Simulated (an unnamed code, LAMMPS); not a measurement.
# Settings and their price: amorphous Si (128 atoms)

Density of this cell: 2.32 g/cm³. The cell holds 128 atoms: 128 Si. Its edges and angles: a = 13.705 Å, b = 13.705 Å, c = 13.705 Å, α = 90.0°, β = 90.0°, γ = 90.0°. 128 atoms (128 Si) placed at random at 2.32 g/cm³, melted at 2500 K for 10 ps at fixed volume with the EDIP (Justo, Bazant, Kaxiras, Bulatov and Yip, Phys. Rev. B 58, 2539 (1998)). Quenched from 2500 K to 500 K at 50 K/ps and fixed volume, held 5 ps.

Geometry: as built.

Reference run: Kohn-Sham DFT, PBE, PAW (set soft_2), plane waves (unnamed code), cutoff 420 eV, Γ point, gaussian smearing of 0.025 eV.

| Item | Value |
| --- | --- |
| r.m.s. force component | 0.5391 eV/Å |
| pressure | -0.3222 GPa |
| spacing of highest filled and lowest empty level | 0.0634 eV |
| SCF cycles | 9 |
| time | 48 s on 4 threads of Arm Neoverse V1, shared host |

Q: Estimate how much each variant changes the results, and its time and memory.
- functional r2SCAN (500 eV)
- functional LDA
- functional PBEsol
- basis.xc_grid = 1

Differences are against the plane-wave reference (Kohn-Sham DFT, PBE, PAW (set soft_2), plane waves), whose r.m.s. force component is 0.539 eV/Å. Energies are set beside the reference only for runs with its functional, potentials and electron count. Times are for 4 threads of Arm Neoverse V1, shared host. The reference's time includes grids, which some other runs skip.

```
                       run  Δ force, r.m.s. (meV/Å)  share of r.m.s. force (%)  Δ energy (meV/atom)  Δ pressure (GPa)  cycles     time  host memory (GiB)
                 reference                        -                          -                    -                 -       9     48 s                2.9
functional r2SCAN (500 eV)                     93.0                       17.2                    -             -1.10      14  2.1 min                6.1
            functional LDA                     36.8                       6.82                    -             -3.15       9     43 s                2.6
         functional PBEsol                     21.3                       3.95                    -             -1.88       9     44 s                2.9
         basis.xc_grid = 1                    0.655                      0.121              -0.0202            2.0e-4       9     44 s                2.7
```

Among the changes of functional, dispersion, potentials or spin set against this reference, functional r2SCAN (500 eV) moves the forces most, by 93 meV/Å r.m.s. (17 %). The setting basis.xc_grid = 1 changes forces by 0.66 meV/Å r.m.s. 

[Logs are printed without paths, hosts, clocks, repeated set-up lines and the standing remarks that a program may print on its own settings, such as how far it seeks lower states.]

[Hosts, paths, dates, database ids (printed as entryN), source tags and the programs' standing remarks are cut or masked in the printed files.]
